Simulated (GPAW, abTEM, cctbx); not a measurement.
# RbMgF3: the scripts behind a bonding study

Short scripts, each with its output. The structure was built from the perovskite structure type, with a starting volume within about 10 % of a database entry's, and then relaxed; it need not be the stable form.

## 1. Build the all-electron density and subtract free atoms

```text
cell
1.0
     4.106679880    0.000000000    0.000000000
     0.000000000    4.106679880    0.000000000
     0.000000000    0.000000000    4.106679880
Rb Mg F
1 1 3
Direct
0.000000000 0.000000000 0.000000000
0.500000000 0.500000000 0.500000000
0.000000000 0.500000000 0.500000000
0.500000000 0.000000000 0.500000000
0.500000000 0.500000000 0.000000000
```

```python
import numpy as np
from ase.io import read
from ase.units import Bohr
from gpaw import GPAW, PW, FermiDirac
from gpaw.calculator import GPAW as OldGPAW
from gpaw.mpi import serial_comm, world
from scipy.special import erfc
from scipy.spatial import cKDTree

atoms = read("cell.vasp")
atoms.calc = GPAW(mode=PW(550), xc="PBE", kpts={"size": (5, 5, 5), "gamma": True},
                 occupations=FermiDirac(0.05), maxiter=120, symmetry={"tolerance": 1e-5}, txt="scf.txt")
atoms.get_potential_energy()
rho = atoms.calc.get_all_electron_density(gridrefinement=2)
moments = atoms.get_magnetic_moments() if atoms.calc.get_number_of_spins() == 2 else np.zeros(len(atoms))
total = atoms.get_magnetic_moment() if moments.any() else 0.0
if world.rank == 0:
    free = OldGPAW(mode=PW(550), xc="PBE", txt=None, communicator=serial_comm)
    neutral = atoms.copy()
    neutral.set_initial_magnetic_moments(None)
    free.initialize(neutral)
    free.set_positions(neutral)
    drho = rho - free.get_all_electron_density(gridrefinement=2)
    # GPAW starts from confined atoms: exchange their smooth part for that of the datasets' free atoms
    h = np.stack(np.meshgrid(*[np.fft.fftfreq(n, 1 / n) for n in drho.shape], indexing="ij"), -1)
    gabs = np.linalg.norm(h @ atoms.cell.reciprocal(), axis=-1)
    tails = np.fft.fftn(free.get_pseudo_density(gridrefinement=2))
    g, form, v0 = np.linspace(0, gabs.max(), 1500), {}, 0
    for e in set(atoms.symbols):
        idx = atoms.symbols.search(e)
        d = free.setups[idx[0]].data
        r, w = d.rgd.r_g * Bohr, d.rgd.r_g**2 * d.rgd.dr_g
        j0 = np.sinc(2 * g[:, None] * r)
        smooth = sum(f * p**2 for f, p in zip(d.f_j, d.phit_jg)) + np.sqrt(4 * np.pi) * d.nct_g
        full = sum(f * p**2 for f, p in zip(d.f_j, d.phi_jg)) + np.sqrt(4 * np.pi) * d.nc_g
        phase = sum(np.exp(-2j * np.pi * h @ s) for s in atoms.get_scaled_positions()[idx])
        tails -= np.interp(gabs, g, j0 @ (smooth * w)) * phase * drho.size / atoms.get_volume()
        form[e] = j0 @ (full * w)
        v0 += 2 * np.pi / 3 * 14.3996 * (full * w * r**2).sum() * len(idx)  # V A^3
    tails *= 0.5 * erfc((gabs - 1.8) / 0.25)  # the tails differ at long wavelengths alone
    drho += np.fft.ifftn(tails).real  # crystal minus superposed spherical free atoms
    np.save("drho.npy", drho)
    dv = atoms.get_volume() / drho.size
    print("grid", drho.shape, " electrons %.3f" % (rho.sum() * dv), " moved by bonding %.3f e" % (abs(drho).sum() * dv / 2))
    pts = np.indices(drho.shape).reshape(3, -1).T / drho.shape @ atoms.cell
    shifts = (np.indices((3, 3, 3)).reshape(3, -1).T - 1) @ atoms.cell
    images = (atoms.positions[None] + shifts[:, None]).reshape(-1, 3)
    dist, idx = cKDTree(images).query(pts, k=4)
    out = drho.ravel()[dist[:, 0] > 0.5]
    print("deformation density beyond 0.5 A of the nuclei: max %.3f, min %.3f e/A^3" % (out.max(), out.min()))
    tie = dist < dist[:, :1] + 1e-4
    q = -np.bincount((idx % len(atoms))[tie], (drho.ravel()[:, None] / tie.sum(1, keepdims=True) * tie)[tie], len(atoms)) * dv
    print("atom        x       y       z   Voronoi charge  moment")
    for a, s, c, m in zip(atoms, atoms.get_scaled_positions(), q, moments):
        print("%-2s%-3d %7.4f %7.4f %7.4f %10.3f %10.2f" % (a.symbol, a.index + 1, *s, c, m))
    np.savez("free.npz", g=g, **form)
    print("mean inner potential of superposed free atoms %.3f V" % (v0 / atoms.get_volume()))
    print("total magnetic moment %.3f muB" % total)
```

```console
$ OMP_NUM_THREADS=1 mpirun -n 4 gpaw python run.py > gpaw.log
```

```text
grid (48, 48, 48)  electrons 76.000  moved by bonding 1.022 e
deformation density beyond 0.5 A of the nuclei: max 0.176, min -0.074 e/A^3
atom        x       y       z   Voronoi charge  moment
Rb1    0.0000  0.0000  0.0000      0.208       0.00
Mg2    0.5000  0.5000  0.5000      0.374       0.00
F 3    0.0000  0.5000  0.5000     -0.194       0.00
F 4    0.5000  0.0000  0.5000     -0.194       0.00
F 5    0.5000  0.5000  0.0000     -0.194       0.00
mean inner potential of superposed free atoms 15.098 V
total magnetic moment 0.000 muB
```

Time: 5.9 s on 4 cores of Arm Neoverse V2 (shared host), peak memory 0.64 GiB.

## 2. Fourier-transform the difference

```python
from cctbx import adptbx, crystal, miller, xray
from cctbx.eltbx import tiny_pse
import numpy as np

cs = crystal.symmetry(unit_cell=(4.1067, 4.1067, 4.1067, 90, 90, 90), space_group_symbol='Hall: -P 4 2 3')  # Pm-3m
atoms = [  # label, site, U (iso, or U11 U22 U33 U12 U13 U23 in A^2), occupancy
    ("Rb1", (0, 0, 0), 0.0000, 1),
    ("Mg1", (0.5, 0.5, 0.5), 0.0000, 1),
    ("F1", (0, 0.5, 0.5), 0.0000, 1),
]
xs = xray.structure(crystal_symmetry=cs)
for label, site, u, occ in atoms:
    u = adptbx.u_cif_as_u_star(cs.unit_cell(), u) if isinstance(u, tuple) else u
    xs.add_scatterer(xray.scatterer(label, site=site, u=u, occupancy=occ))
xs.scattering_type_registry(table="wk1995")
drho = np.load("drho.npy")
T = np.array([[1, 0, 0], [0, 1, 0], [0, 0, 1]])  # conventional axes in terms of the primitive ones
dF = np.fft.ifftn(drho) * 69.25842  # electrons a conventional cell, indexed by primitive hkl
ms = miller.build_set(cs, anomalous_flag=False, d_min=0.9).sort("resolution")
iam = ms.structure_factors_from_scatterers(xs, algorithm="direct").f_calc()
p1 = xs.expand_to_p1()
z = np.array([tiny_pse.table(sc.scattering_type).atomic_number() for sc in p1.scatterers()])
x = np.array(p1.sites_frac())
free = np.load("free.npz")
print("static structure factors of the conventional cell: F in electrons, V (Mott-Bethe) in volts")
print("   h  k  l      d  |F| table  |F| free   |F| DFT   change   |V| free  |V| DFT  change %")
for h, d, table in list(zip(ms.indices(), ms.d_spacings().data(), iam.data()))[:16]:
    df = dF[tuple(np.rint(np.linalg.solve(T, h)).astype(int))]
    phase = np.exp(2j * np.pi * x @ h)
    f = sum(np.interp(1 / d, free["g"], free[sc.scattering_type]) * p for sc, p in zip(p1.scatterers(), phase))
    fz = (z * phase).sum()
    c = 14.3996 * d * d / (np.pi * cs.unit_cell().volume())
    v0, v1 = abs(fz - f) * c, abs(fz - f - df) * c
    print("%4d%3d%3d %7.4f %9.3f %9.3f %9.3f %8.3f %9.3f %8.3f %8s" % (h + (d, abs(table), abs(f), abs(f + df), abs(f + df) - abs(f), v0, v1, "%.1f" % (100 * (v1 / v0 - 1)) if v0 > 0.02 else "-")))
```

```console
$ python run.py
```

```text
static structure factors of the conventional cell: F in electrons, V (Mott-Bethe) in volts
   h  k  l      d  |F| table  |F| free   |F| DFT   change   |V| free  |V| DFT  change %
   0  1  0  4.1067    14.933    14.954    14.831   -0.123     1.167    1.304     11.7
   0  1  1  2.9039    32.610    32.662    32.337   -0.325     4.095    4.276      4.4
   1  1  1  2.3710    39.839    39.727    40.447    0.720     4.566    4.298     -5.9
   0  2  0  2.0534    53.463    53.331    53.879    0.547     6.325    6.172     -2.4
   0  2  1  1.8366    12.950    13.016    12.874   -0.142     0.666    0.698      4.7
   1  2  1  1.6766    27.611    27.614    27.554   -0.060     2.304    2.315      0.5
   0  2  2  1.4519    43.783    43.713    43.786    0.073     4.504    4.494     -0.2
   1  2  2  1.3689    12.168    12.197    12.191   -0.006     0.472    0.472      0.2
   0  3  0  1.3689    12.168    12.197    12.089   -0.108     0.472    0.485      2.8
   0  3  1  1.2987    24.817    24.782    24.828    0.046     1.698    1.693     -0.3
   1  3  1  1.2382    26.832    26.848    26.805   -0.044     2.552    2.556      0.2
   2  2  2  1.1855    37.870    37.841    37.802   -0.039     3.549    3.553      0.1
   0  3  2  1.1390    11.790    11.785    11.771   -0.014     0.362    0.363      0.3
   1  3  2  1.0976    22.776    22.721    22.727    0.006     1.378    1.377     -0.0
   0  4  0  1.0267    33.778    33.771    33.755   -0.016     2.946    2.947      0.0
   2  3  2  0.9960    11.472    11.441    11.457    0.016     0.299    0.298     -0.3
```

Time: 0.24 s on 1 core of Arm Neoverse V2 (shared host), peak memory 0.08 GiB.

## 3. Propagate a plane wave with and without the bonding term

```python
import abtem
import numpy as np
from ase.build import make_supercell
from ase.io import read

abtem.config.set({"dask.lazy": False, "fft": "fftw", "diagnostics.progress_bar": False})
M = [[0, -1, 0], [1, 0, 0], [0, 0, 1]]  # rows: x, y and beam direction in the primitive cell's axes
unit = make_supercell(read("cell.vasp"), M)
unit.set_cell(list(unit.cell.lengths()) + [90, 90, 90], scale_atoms=True)
unit.positions[:, 2] += 0.5133  # keeps atomic planes off the slice boundaries
unit.wrap()
slab = unit * (1, 1, 144)
print(slab.get_chemical_formula(), "| box %.2f x %.2f x %.2f A" % tuple(slab.cell.lengths()))

# change of the potential by bonding, from the DFT deformation density (Poisson's equation term by term)
drho = np.load("drho.npy")
prim = read("cell.vasp")
h = np.stack(np.meshgrid(*[np.fft.fftfreq(n, 1 / n) for n in drho.shape], indexing="ij"), -1).reshape(-1, 3).astype(int)
g2 = ((h @ prim.cell.reciprocal()) ** 2).sum(1)
keep = (g2 > 0) & (g2 < 2.5**2)
shape = (118, 118, 24)
vg = np.zeros(shape, complex)
hm = h[keep] @ np.array(M).T
move = np.exp(-2j * np.pi * hm[:, 2] * (0.5133 / unit.cell[2, 2] - 0.5 / shape[2]))  # the same shift, sampled at mid-points
vg[tuple(hm.T % np.array(shape)[:, None])] = -14.3996 / np.pi * (np.fft.fftn(drho).ravel() / drho.size)[keep] / g2[keep] * move
dV = np.fft.ifftn(vg).real * vg.size
dV = dV.reshape(118, 118, 4, 6).mean(3) * unit.cell[2, 2] / 4  # V A, projected in each slice
dV = np.tile(dV.transpose(2, 0, 1), (144, 1, 1))


def build(atoms):
    p = abtem.Potential(atoms, gpts=(118, 118), slice_thickness=[slab.cell[2, 2] / 576] * 576,
                        parametrization="lobato", projection="infinite", exit_planes=48).build()
    p.array[:] += BONDING * dV
    return p


def potentials():
    yield build(slab)  # atoms at rest


for label, BONDING in (("IAM", 0.0), ("DFT", 1.0)):
    print("=====", label)
    potential = build(slab)
    print("grid", potential.gpts, "slices", potential.num_slices)
    thickness = potential.exit_thicknesses
    wave = abtem.PlaneWave(energy=200000)
    dp = np.mean([wave.multislice(p).diffraction_patterns(max_angle="valid").array for p in potentials()], axis=0)
    hkl = [(0, 0, 0), (1, 0, 0), (1, 1, 0), (2, 0, 0), (2, 1, 0), (2, 2, 0), (3, 0, 0)]
    nx, ny = dp.shape[-2:]
    print("intensity of each beam, fraction of the incident wave")
    print("  t (A)" + "".join("%9s" % " ".join(map(str, h)) for h in hkl) + "  diffuse    total")
    grid = np.zeros((nx, ny), bool)
    grid[nx // 2 % 1::1, ny // 2 % 1::1] = True
    for t, a in list(zip(thickness, dp))[1:]:
        idx = [np.rint(np.array(M) @ np.linalg.solve([[1, 0, 0], [0, 1, 0], [0, 0, 1]], h)).astype(int) for h in hkl]
        print("%7.1f" % t + "".join("%9.5f" % a[nx // 2 + i[0] * 1, ny // 2 + i[1] * 1] for i in idx) + "%9.4f%9.4f" % (a[~grid].sum(), a.sum()))
```

```console
$ python run.py
```

```text
F432Mg144Rb144 | box 4.11 x 4.11 x 591.36 A
===== IAM
grid (118, 118) slices 576
intensity of each beam, fraction of the incident wave
  t (A)    0 0 0    1 0 0    1 1 0    2 0 0    2 1 0    2 2 0    3 0 0  diffuse    total
   49.3  0.63852  0.00135  0.01606  0.02625  0.00163  0.01093  0.00110   0.0000   0.9962
   98.6  0.52352  0.01781  0.03799  0.02027  0.00382  0.00199  0.00098   0.0000   0.9924
  147.8  0.41678  0.00934  0.07600  0.02241  0.00194  0.00278  0.00168   0.0000   0.9899
  197.1  0.37693  0.00248  0.06060  0.05035  0.00373  0.01359  0.00091   0.0000   0.9880
  246.4  0.13348  0.01201  0.07439  0.06635  0.00156  0.02198  0.00047   0.0000   0.9842
  295.7  0.05087  0.02308  0.13749  0.03927  0.00065  0.00568  0.00034   0.0000   0.9803
  345.0  0.07900  0.00041  0.11348  0.04810  0.00898  0.00455  0.00412   0.0000   0.9762
  394.2  0.17717  0.02638  0.07096  0.05376  0.00115  0.01552  0.00009   0.0000   0.9731
  443.5  0.36083  0.01738  0.06373  0.02411  0.00254  0.00994  0.00067   0.0000   0.9702
  492.8  0.33281  0.00755  0.08567  0.00763  0.00692  0.00280  0.00242   0.0000   0.9677
  542.1  0.41759  0.03791  0.03463  0.00940  0.00364  0.00103  0.00177   0.0000   0.9616
  591.4  0.50430  0.03808  0.01513  0.00389  0.00372  0.00272  0.00252   0.0000   0.9593
===== DFT
grid (118, 118) slices 576
intensity of each beam, fraction of the incident wave
  t (A)    0 0 0    1 0 0    1 1 0    2 0 0    2 1 0    2 2 0    3 0 0  diffuse    total
   49.3  0.64431  0.00129  0.01610  0.02474  0.00180  0.01033  0.00123   0.0000   0.9962
   98.6  0.53964  0.01907  0.03433  0.01867  0.00395  0.00160  0.00098   0.0000   0.9924
  147.8  0.44551  0.01074  0.07247  0.01791  0.00179  0.00216  0.00161   0.0000   0.9901
  197.1  0.44400  0.00257  0.05275  0.04417  0.00378  0.01147  0.00091   0.0000   0.9884
  246.4  0.18953  0.01221  0.07014  0.05627  0.00242  0.01905  0.00087   0.0000   0.9847
  295.7  0.09881  0.02874  0.12625  0.03433  0.00052  0.00497  0.00028   0.0000   0.9808
  345.0  0.11085  0.00059  0.11679  0.03833  0.00922  0.00267  0.00440   0.0000   0.9775
  394.2  0.20972  0.02241  0.06928  0.05180  0.00180  0.01441  0.00020   0.0000   0.9748
  443.5  0.33777  0.02073  0.07055  0.02254  0.00180  0.00947  0.00032   0.0000   0.9718
  492.8  0.30102  0.00689  0.09362  0.00817  0.00779  0.00262  0.00275   0.0000   0.9690
  542.1  0.37058  0.03441  0.05088  0.00847  0.00456  0.00073  0.00240   0.0000   0.9633
  591.4  0.45645  0.03918  0.02295  0.00735  0.00291  0.00444  0.00228   0.0000   0.9613
```

Time: 9 s.

[Outputs are excerpts: Python notices, other lines and further rows are left out; steps that failed or that the build refused (PBEsol, TPSS) are not shown.]

[Logs are printed without paths, hosts, clocks, repeated set-up lines and the standing remarks that a program may print on its own settings, such as how far it seeks lower states.]
